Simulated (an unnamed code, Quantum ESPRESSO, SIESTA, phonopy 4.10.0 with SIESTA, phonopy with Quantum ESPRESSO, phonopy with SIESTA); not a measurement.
# Li3TeI (Pm-3m): converging finite-displacement phonons, part 3 of 3

Which setting is enough for the force constants of Li3TeI (Pm-3m)?

Quantum ESPRESSO 7.5; DFT LDA, scalar-relativistic, plane waves, JTH PAW pseudopotentials (first level; the others are named where they enter).

So far, highest optical zone-centre mode (no LO-TO term) (cm⁻¹): step 5 (from forces to phonons, Quantum ESPRESSO LDA (own cell)) 499; step 7 (from forces to phonons, basis TZP) 516; step 10 (force constants by phonopy, basis SZ) 572; step 13 (force constants by phonopy, basis SZP) 530; step 16 (from forces to phonons, basis DZ) 602.

The structure was built from a prototype and need not be the compound's stable phase.

## Step 17: The two compared: Quantum ESPRESSO LDA JTH PAW 50 (own cell) and SIESTA LDA DZ

Modes are paired by rank here, not by symmetry.

Worked out from the results:

```
root-mean-square difference : 75.36 cm⁻¹
largest difference          : 105.4 cm⁻¹
```

Mode numbers are those of the first run; the acoustic modes at Γ are left out. Frequencies side by side, by row:

```
q (reciprocal lattice)  mode  Quantum ESPRESSO LDA JTH PAW 50 (own cell) (cm⁻¹)  SIESTA LDA DZ (cm⁻¹)
                 0 0 0     1                                             -153.3                -128.1
                 0 0 0     2                                             -153.3                -128.1
                 0 0 0     3                                             -153.3                -128.1
                 0 0 0     4                                             -153.1                 -47.7
                 0 0 0     5                                             -153.1                 -47.7
                 0 0 0     6                                             -153.1                 -47.7
                 0 0 0    10                                              53.48                 75.05
                 0 0 0    11                                              53.48                 75.05
                 0 0 0    12                                              53.48                 75.05
                 0 0 0    13                                              499.4                 601.9
                 0 0 0    14                                              499.4                 601.9
                 0 0 0    15                                              499.4                 601.9
```

The largest difference on the solved modes is 105.4 cm⁻¹, 21 % of the first level's highest frequency, between 153i and 48i cm⁻¹ as paired by rank.

## Step 18: Displaced cells, basis DZP

Strictly confined atomic orbitals (DZP) keep the basis small; forces then carry an error of the basis and a ripple from the real-space grid.

This step: DFT LDA, numerical atomic orbitals (DZP), PseudoDojo norm-conserving pseudopotentials converted to PSML (SIESTA 5.4.2).

Contents of forces.py:

```python
import os
import numpy as np
from ase.io import read, write
from ase.units import Rydberg
from ase.calculators.siesta import Siesta
from ase.calculators.siesta.parameters import Species
from glob import glob

def calculator(label):
    return Siesta(label='siesta', directory=label, command='mpirun -n 2 siesta < PREFIX.fdf > PREFIX.out', xc='PW92', basis_set='DZP',
                  energy_shift=0.002 * Rydberg, mesh_cutoff=800 * Rydberg, spin='non-polarized', pseudo_path=os.path.abspath('pseudo'), symlink_pseudos=True,
                  species=[Species(symbol=e, basis_set='DZP', pseudopotential=e + '.psml') for e in ['I', 'Te', 'Li']],
                  fdf_arguments={'kgrid.MonkhorstPack': ['6 0 0 0.0', '0 6 0 0.0', '0 0 6 0.0'], 'SCF.DM.Tolerance': 1e-6, 'MaxSCFIterations': 200, 'SCF.MustConverge': True,
                                 'ElectronicTemperature': '0.01 eV', 'SCF.Mixer.Weight': 0.2, 'SCF.Mixer.History': 8, 'Diag.ParallelOverK': True, 'PAO.Polarization.NonPerturbative': True,
                                 'Grid.CellSampling': ['0.5 0.5 0.0', '0.5 0.0 0.5', '0.0 0.5 0.5']})

forces = []
for name in sorted(glob('POSCAR-*')):
    atoms = read(name, format='vasp')
    atoms.calc = calculator(name.replace('POSCAR', 'disp'))
    forces.append(atoms.get_forces())
    print(name, 'energy', round(atoms.get_potential_energy(), 6), 'eV  largest force', round(float(abs(forces[-1]).max()), 5), 'eV/A', flush=True)
np.save('forces.npy', np.array(forces))
```

Contents of POSCAR:

```
I  Te Li
 1.0000000000000000
     5.1319629000000013    0.0000000000000000    0.0000000000000000
     0.0000000000000000    5.1319629000000013    0.0000000000000000
     0.0000000000000000    0.0000000000000000    5.1319629000000013
 I   Te  Li 
   1   1   3
Direct
  0.0000000000000000  0.0000000000000000  0.0000000000000000
  0.5000000000000000  0.5000000000000000  0.5000000000000000
  0.5000000000000000  0.5000000000000000  0.0000000000000000
  0.5000000000000000  0.0000000000000000  0.5000000000000000
  0.0000000000000000  0.5000000000000000  0.5000000000000000
```

Contents of displace.py:

```python
import phonopy
from phonopy.interface.calculator import read_crystal_structure, write_supercells_with_displacements

cell, info = read_crystal_structure('POSCAR', interface_mode='vasp')
ph = phonopy.Phonopy(cell, supercell_matrix=[1, 1, 1], primitive_matrix='P')
ph.generate_displacements(distance=0.02)
write_supercells_with_displacements('vasp', ph.supercell, ph.supercells_with_displacements)
ph.save('phonopy_disp.yaml')
print(len(ph.supercells_with_displacements), 'displaced supercells of', len(ph.supercell), 'atoms')
```

On the command line:

```console
python displace.py
python forces.py
```

What it wrote:

```text
POSCAR-001 energy -3786.306636 eV  largest force 0.0168 eV/A
POSCAR-002 energy -3786.305391 eV  largest force 0.12808 eV/A
POSCAR-003 energy -3786.306071 eV  largest force 0.09183 eV/A
```

The largest force components lie between 0.017 and 0.13 eV/Å.

## Step 19: From forces to phonons, basis DZP

Contents of phonons.py:

```python
import numpy as np
import phonopy

ph = phonopy.load('phonopy_disp.yaml', produce_fc=False, is_nac=False)
f = np.load('forces.npy')
ph.forces = f - f.mean(axis=1, keepdims=True)
ph.produce_force_constants()
ph.symmetrize_force_constants()
ph.run_qpoints([[0, 0, 0]])
print('THz', np.round(ph.qpoints.frequencies[0], 3))
ph.set_irreps([0, 0, 0], degeneracy_tolerance=0.05)
ph.show_irreps()
```

On the command line:

```console
python phonons.py
```

What it wrote:

```text
THz [-4.369 -4.369 -4.369 -4.342 -4.342 -4.342 -0.     0.     0.     1.725
  1.725  1.725 15.484 15.484 15.484]

-------------------------------
  Irreducible representations
-------------------------------
q-point: [0. 0. 0.]
Point group: m-3m
Point group at q-point: m-3m

Original rotation matrices:

     1         2         3         4         5         6
 --------  --------  --------  --------  --------  --------
  1  0  0  -1  0  0   0 -1  0   0  1  0  -1  0  0   1  0  0
  0  1  0   0 -1  0   1  0  0  -1  0  0   0 -1  0   0  1  0
  0  0  1   0  0 -1   0  0  1   0  0 -1   0  0  1   0  0 -1

     7         8         9        10        11        12
 --------  --------  --------  --------  --------  --------
[...]
13        14        15        16        17        18
 --------  --------  --------  --------  --------  --------
[...]
37        38        39        40        41        42
[...]
43        44        45        46        47        48
[...]
Transformation matrix:

 1.000  0.000  0.000
 0.000  1.000  0.000
[...]
C2        sgd       C3        S6        C4        S4
[...]
C3        S6        C2        sgd       C3        S6
[...]
C4        S4        C3        S6        C4        S4
[...]
C3        S6        C2        sgd       C3        S6
 --------  --------  --------  --------  --------  --------
[...]
C2        sgd       C3        S6        C4        S4
 --------  --------  --------  --------  --------  --------
[...]
0  0 -1   0  0  1   0  0 -1   0  0  1   0  0 -1   0  0  1
  0 -1  0   0  1  0  -1  0  0   1  0  0   0  1  0   0 -1  0

Character table:

  1 (  -4.369): Not found. Try adjusting tolerance value in IRREPS.
    ( 6,   0.0) ( 6, 180.0) ( 0,   0.0) ( 0,   0.0) ( 2, 180.0) ( 2,   0.0)
    ( 0,   0.0) ( 0,   0.0) ( 2, 180.0) ( 2,   0.0) ( 0,   0.0) ( 0,   0.0)
    ( 2, 180.0) ( 2,   0.0) ( 0,   0.0) ( 0,   0.0) ( 0,   0.0) ( 0,   0.0)
[...]
7 (  -0.000): T1u
[...]
10 (   1.725): T1u
[...]
13 (  15.484): T1u
[...]
( 0,   0.0) ( 0,   0.0) ( 1, 180.0) ( 1,   0.0) ( 0,   0.0) ( 0,   0.0)
    ( 1, 180.0) ( 1,   0.0) ( 0,   0.0) ( 0,   0.0) ( 1,   0.0) ( 1, 180.0)
```

The highest optical mode goes from 499 cm⁻¹ in the first run to 516 cm⁻¹ in the same cell.

## Step 20: Side by side: Quantum ESPRESSO LDA JTH PAW 50 (own cell) and SIESTA LDA DZP

Modes are paired by rank here, not by symmetry.

Worked out from the results:

```yaml
root_mean_square_difference: 10.42 cm⁻¹
largest_difference: 17.12 cm⁻¹
```

Mode numbers are those of the first run; the acoustic modes at Γ are left out. Frequencies side by side, by row:

```
q (reciprocal lattice)  mode  Quantum ESPRESSO LDA JTH PAW 50 (own cell) (cm⁻¹)  SIESTA LDA DZP (cm⁻¹)
                 0 0 0     1                                             -153.3                 -145.7
                 0 0 0     2                                             -153.3                 -145.7
                 0 0 0     3                                             -153.3                 -145.7
                 0 0 0     4                                             -153.1                 -144.8
                 0 0 0     5                                             -153.1                 -144.8
                 0 0 0     6                                             -153.1                 -144.8
                 0 0 0    10                                              53.48                  57.54
                 0 0 0    11                                              53.48                  57.54
                 0 0 0    12                                              53.48                  57.54
                 0 0 0    13                                              499.4                  516.5
                 0 0 0    14                                              499.4                  516.5
                 0 0 0    15                                              499.4                  516.5
```

The largest difference on the solved modes is 17.1 cm⁻¹, 3.4 % of the first level's highest frequency, between 499 and 516 cm⁻¹ as paired by rank.

## Step 21: All levels side by side

Results are set side by side.

Optical modes at the zone centre, no LO-TO term. Levels:

```
                                     level  volume (Å³/atom)  highest (cm⁻¹)  median (cm⁻¹)  lowest optical (cm⁻¹)  imaginary modes
Quantum ESPRESSO LDA JTH PAW 50 (own cell)             27.03           499.4          -49.8                 -153.3                6
                            SIESTA LDA TZP             27.03           516.1          -45.2                 -149.2                6
                             SIESTA LDA SZ             27.03           572.3           29.1                   -108                6
                            SIESTA LDA SZP             27.03           529.6          -54.8                 -164.5                6
                             SIESTA LDA DZ             27.03           601.9           13.7                 -128.1                6
                            SIESTA LDA DZP             27.03           516.5          -43.6                 -145.7                6
```

The highest mode spans 499.4 to 601.9 cm⁻¹ over the rows.

## Step 22: What came out

```yaml
space_group_after_relaxation: Pm-3m
highest_and_lowest_optical_mode_quantum_espresso_lda_jth_paw_50_own_cell: 499 and -153 cm⁻¹
highest_and_lowest_optical_mode_siesta_lda_tzp: 516 and -149 cm⁻¹
highest_and_lowest_optical_mode_siesta_lda_sz: 572 and -108 cm⁻¹
highest_and_lowest_optical_mode_siesta_lda_szp: 530 and -164 cm⁻¹
highest_and_lowest_optical_mode_siesta_lda_dz: 602 and -128 cm⁻¹
highest_and_lowest_optical_mode_siesta_lda_dzp: 516 and -146 cm⁻¹
highest_optical_zone_centre_mode_no_lo_to_term_first_level: 499.4 cm⁻¹
```

**Reading.** Beside SIESTA LDA TZP, SIESTA LDA DZP holds all modes within the tolerance of 5 cm⁻¹, while SIESTA LDA SZ moves one by 105.6 cm⁻¹. Against the plane-wave reference SIESTA LDA TZP misses by 1.9 % of its highest frequency (root mean square), an offset that the series doesn't resolve (program, basis, potentials). With Quantum ESPRESSO LDA the optical modes of Li3TeI at the zone centre run from 153i to 499 cm⁻¹, so the structure is a saddle point at this level. Without the LO-TO term the highest polar mode is the transverse one. Every level has imaginary modes at the zone centre, so this structure is a saddle point. All members share one cell. These are harmonic frequencies at zero temperature: anharmonic shifts and linewidths and thermal expansion are left out. Spin-orbit coupling is left out, which can matter for the heavy elements here. The unnamed code's run uses PAW files made for PBE under another functional. The structure is a hypothetical one, built on a prototype.

[Host names and launcher messages were left out of these logs when they were recorded.]

[Logs are printed without paths, hosts, clocks, repeated set-up lines and the standing remarks that a program may print on its own settings, such as how far it seeks lower states.]

[Hosts, paths, dates, database ids (printed as entryN), source tags and the programs' standing remarks are cut or masked in the printed files.]
